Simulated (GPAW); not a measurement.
# Calculated records

**As K-edge XANES of zinc-blende (AlAs)₁₋ₓ(InAs)ₓ at x = 0.75**

The cell holds 16 atoms: 6 In, 8 As and 2 Al. Cell: a = 8.427 Å, b = 8.427 Å, c = 8.427 Å, α = 60.0°, β = 60.0°, γ = 60.0°. 16-atom zinc-blende cell, 6 of 8 Al sites taken by In at random, lattice constants typed for the ends and interpolated (Vegard), atoms relaxed.

```yaml
method: X-ray absorption from dipole matrix elements to empty bands, plane-wave PAW LDA (and 2 further levels or steps)
program: GPAW 26.7.0
settings_of_one_run: absorber element As, edge K, core hole XCH, cutoff 400 eV, 3×3×3 k-mesh, smearing width 0.1 eV, charge keyword -1 e, hole distance 8.427 Å, k mesh spectrum 4×4×4, empty bands 216, core width tabulated 2.14 eV
cost: 6 runs, 18 min in all on 4 MPI ranks of Intel Xeon Platinum 8488C (Sapphire Rapids), shared host (the runs of this entry)
absorber_and_edge: As K, atom 2 of the ground-state input (counted from 1)
surroundings: 1 Al at 2.48 Å and 3 In at 2.61 Å (distorted tetrahedral)
highest_intensity_below_24_ev: 3.4 eV above the zero, height 1.50
```

The As K edge of atom 2, with 1 Al at 2.48 Å and 3 In at 2.61 Å (distorted tetrahedral), has its highest intensity of the first 24 eV at 3.4 eV above the zero, 1.5 times the mean level of the first 20 eV (Gaussian full width 2.14 eV up to 4 eV, rising linearly to 3.5 eV at 25 eV). The script folds with a Gaussian, whereas the core hole's own line is a Lorentzian, so the onset is too steep and the first peak too high.

[Logs are printed without paths, hosts, clocks, repeated set-up lines and the standing remarks that a program may print on its own settings, such as how far it seeks lower states.]

[Hosts, paths, dates, database ids (printed as entryN), source tags and the programs' standing remarks are cut or masked in the printed files.]

[Lists of maxima count a maximum above −3 eV only where it reaches 4 % of the highest in the window and stands out from its surroundings by 2 % of it (1.5 % where it reaches 55 %); shoulders and weaker maxima are passed over, and of the rest the first, up to two pre-edge ones and the few strongest are named.]
